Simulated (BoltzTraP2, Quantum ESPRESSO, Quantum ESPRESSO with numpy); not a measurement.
# YSb (invented, zincblende type): band edges, effective masses and transport, part 2 of 2

Aim: where do the bands of YSb (invented, zincblende type) have their extrema, how heavy are electrons and holes, and what Seebeck coefficient follows?

Quantum ESPRESSO 7.5; DFT PBE, scalar-relativistic, plane waves, SSSP efficiency pseudopotentials.

So far. Step 6 (Bands along a path): On this path the gap is direct, 1.47 eV, with the valence top at X and the conduction bottom at X. Step 7 (Curvature at the band edges): The refined gap is 1.468 eV, within a few meV of the value on the ground-state mesh. Spin–orbit coupling is left out, and with these heavy atoms it can move the edges and change the masses.

### Step 8. Transport from the interpolated bands (continued)

The density of states has structure finer than the step of the table below, so its rows give means over 0.1 eV, whole bins alone (the curve runs from -1.5 to 2.96 eV). Peaks (eV: height): -0.42: 7.80, -0.28: 7.17, 2.68: 8.36.

The density of states by energy, zero at the valence-band maximum; means over each step:

energy (eV), density of states (states/eV/cell) and a bar:
```
     -1.4       4.88 #####################
     -1.3       2.87 #############
     -1.2       1.48 ######
     -1.1       0.49 ##
     -1.0       1.05 #####
     -0.9       1.51 #######
     -0.8       1.80 ########
     -0.7       2.16 #########
     -0.6       2.55 ###########
     -0.5       4.55 ####################
     -0.4       6.89 ##############################
     -0.3       6.26 ###########################
     -0.2       6.82 ##############################
     -0.1       6.29 ###########################
      0.0       1.02 ####
      0.1       0.00 
      0.2       0.00 
      0.3       0.00 
      0.4       0.00 
      0.5       0.00 
      0.6       0.00 
      0.7       0.00 
      0.8       0.00 
      0.9       0.00 
      1.0       0.00 
      1.1       0.00 
      1.2       0.00 
      1.3       0.00 
      1.4       0.00 
      1.5       0.97 ####
      1.6       1.77 ########
      1.7       1.62 #######
      1.8       1.53 #######
      1.9       1.50 #######
      2.0       1.49 ######
      2.1       1.50 #######
      2.2       1.57 #######
      2.3       1.71 #######
      2.4       2.13 #########
      2.5       1.94 ########
      2.6       2.40 ##########
      2.7       6.62 #############################
      2.8       5.55 ########################
      2.9       4.30 ###################
```

Settings: bands on 16×16×16 points, 940 star functions (5 a point), sums on 99×99×99; no shift of the gap.

The thermal density-of-states mass of electrons, 5.0 mₑ, differs from 6.3 mₑ from the curvature and the valley count: the parabola holds only over less than kT, as along a flat, narrow band, or the sum near the edge is coarse.

### Step 9. BoltzTraP2

A public code on the same bands checks the own sums.

This step: DFT PBE, scalar-relativistic, plane waves, SSSP efficiency pseudopotentials; rigid bands, constant relaxation time (BoltzTraP2 26.3.1).

The run is started by

```bash
btp2 -vv -n 4 interpolate -m 3 -e -0.1 -E 0.1 x.save
btp2 -vv -n 4 integrate interpolation.bt2 200:900:200
```

Run time: 4.7 s. Hardware: 4 threads of Arm Neoverse V1, shared host; peak memory 0.27 GiB; 5 s of CPU time.

Resolved: 1.6 or more steps of the interpolation mesh to the thermal or Fermi wavevector, and some 400 points in the thermal shell; interpolated between the rows of .condtens and .halltens to the stated doping; x, y and z agree. Transport, by row, the first 40 of 48 rows:

```tsv
T (K)	doping (cm^-3, + holes)	mu - E_VBM (eV)	S x (uV/K)	sigma/tau x (1/(Ω m s))	kappa_e/tau x (W/(m K s))	R_H xyz, B along z (cm³/C)	resolved by the mesh
200	-1.00e21	1.54	-99.6	1.90e19	7.92e13	-0.0043	yes
200	-3.00e20	1.491	-180.1	4.98e18	2.11e13	-0.0157	no
200	-1.00e20	1.464	-267.3	1.58e18	6.44e12	-0.0481	yes
200	-3.00e19	1.44	-368.7	4.67e17	1.87e12	-0.162	yes
200	-1.00e19	1.42	-462.7	1.55e17	6.15e11	-0.487	yes
200	-1.00e18	1.38	-660.8	1.54e16	6.10e10	-4.87	yes
200	1.00e18	0.0985	704.6	1.10e16	3.95e10	10.9	yes
200	1.00e19	0.0586	506.6	1.10e17	3.96e11	1.09	yes
200	3.00e19	0.0393	412.7	3.28e17	1.19e12	0.365	yes
200	1.00e20	0.0173	311.5	1.08e18	3.95e12	0.11	yes
200	3.00e20	-0.0051	223.6	3.16e18	1.17e13	0.037	yes
200	1.00e21	-0.0359	139	9.62e18	3.80e13	0.0116	yes
400	-1.00e21	1.53	-150.7	1.97e19	1.40e14	-0.00408	yes
400	-3.00e20	1.466	-251.1	5.54e18	3.86e13	-0.0144	yes
400	-1.00e20	1.421	-344.4	1.81e18	1.25e13	-0.0439	yes
400	-3.00e19	1.378	-447.6	5.37e17	3.72e12	-0.147	yes
400	-1.00e19	1.339	-542.1	1.79e17	1.24e12	-0.442	yes
400	-1.00e18	1.26	-740.4	1.78e16	1.23e11	-4.42	yes
400	1.00e18	0.2392	800.3	8.64e15	5.19e10	12.5	yes
400	1.00e19	0.1597	602.1	8.63e16	5.22e11	1.25	yes
400	3.00e19	0.1217	507.7	2.58e17	1.57e12	0.418	yes
400	1.00e20	0.0795	404.6	8.57e17	5.20e12	0.126	yes
400	3.00e20	0.0397	311.9	2.53e18	1.55e13	0.0422	yes
400	1.00e21	-0.0082	214.2	8.05e18	5.01e13	0.013	yes
600	-1.00e21	1.514	-180.9	2.00e19	1.92e14	-0.00386	yes
600	-3.00e20	1.431	-284.9	5.82e18	5.39e13	-0.0134	yes
600	-1.00e20	1.369	-379.6	1.92e18	1.76e13	-0.0407	yes
600	-3.00e19	1.304	-483.3	5.73e17	5.25e12	-0.136	yes
600	-1.00e19	1.247	-578	1.91e17	1.75e12	-0.41	yes
600	-1.00e18	1.128	-776.4	1.90e16	1.74e11	-4.1	yes
600	1.00e18	0.3939	846.3	7.35e15	5.91e10	14.1	yes
600	1.00e19	0.2748	648	7.35e16	5.96e11	1.41	yes
600	3.00e19	0.2178	553.4	2.20e17	1.79e12	0.469	yes
600	1.00e20	0.1551	450	7.32e17	5.96e12	0.141	yes
600	3.00e20	0.0967	356	2.18e18	1.78e13	0.0473	yes
600	1.00e21	0.0291	254.7	7.04e18	5.89e13	0.0145	yes
800	-1.00e21	1.493	-201.1	2.01e19	2.38e14	-0.00367	yes
800	-3.00e20	1.39	-306	5.94e18	6.77e13	-0.0127	yes
800	-1.00e20	1.309	-401.1	1.97e18	2.22e13	-0.0384	yes
800	-3.00e19	1.224	-504.9	5.89e17	6.63e12	-0.128	yes
```

Where its mesh resolves the carriers it lies within 1 µV/K of the own sums, in the mean over directions.

### Step 10. Outcome

| Quantity | Value |
| --- | --- |
| gap | 1.468 eV, direct |
| valence-band maximum | X |
| conduction-band minimum | X |
| electron masses (mₑ) | 2.14, 3.59, 3.59 |
| electron valleys | 3 |
| hole valleys | 3 |
| hole masses along [100], from the top branch down (mₑ) | 1.62, 1.62 |
| hole masses along [111], from the top branch down (mₑ) | 2.84, 0.548 |
| Seebeck coefficient at 300 K, n-type 1e19 cm⁻³ (x, y, z) | -513, -513, -513 µV/K |
| Seebeck coefficient at 300 K, p-type 1e19 cm⁻³ (x, y, z) | 565, 565, 565 µV/K |

What this shows: YSb (invented, zincblende type) has a direct gap of 1.47 eV at this level, from X to X, with conductivity masses of 2.9 mₑ (from the curvature) for electrons and 2.9 mₑ (thermal average) for holes. The thermal electron mass at 300 K is 1.7 mₑ, far from the curvature value, so the band is not a simple parabola over kT or further valleys take part. The conduction valley is anisotropic: its heaviest mass is 1.7 times its lightest. The valence top is 2-fold degenerate, so holes have several branches whose masses depend on direction. At 1e20 cm⁻³ and 300 K the power factor over τ is larger for electrons, by a factor of 1.3; equal relaxation times are assumed, which favours heavy bands. At low doping and high temperature, carriers excited across this gap cut the Seebeck coefficient and raise the Lorenz number. BoltzTraP2 and the finer own interpolation differ by 0 µV/K in the median over 12 shared points, 0 at most. Between 1e17 and 1e18 cm⁻³ the Seebeck coefficient of holes falls by 198 µV/K, the (k/e) ln 10 = 198 µV/K a decade of a non-degenerate gas. Semilocal functionals usually give gaps that are too small, and light masses that are too light along with them. Spin–orbit coupling is left out, which can shift and split bands of the heavier elements. The structure was built on a prototype and is not known to exist; its stability against other structures was not tested.

[Launcher and loader lines and one remark on files are left out of these logs.]

[Logs are printed without paths, hosts, clocks, repeated set-up lines and the standing remarks that a program may print on its own settings, such as how far it seeks lower states.]

[Hosts, paths, dates, database ids (printed as entryN), source tags and the programs' standing remarks are cut or masked in the printed files.]
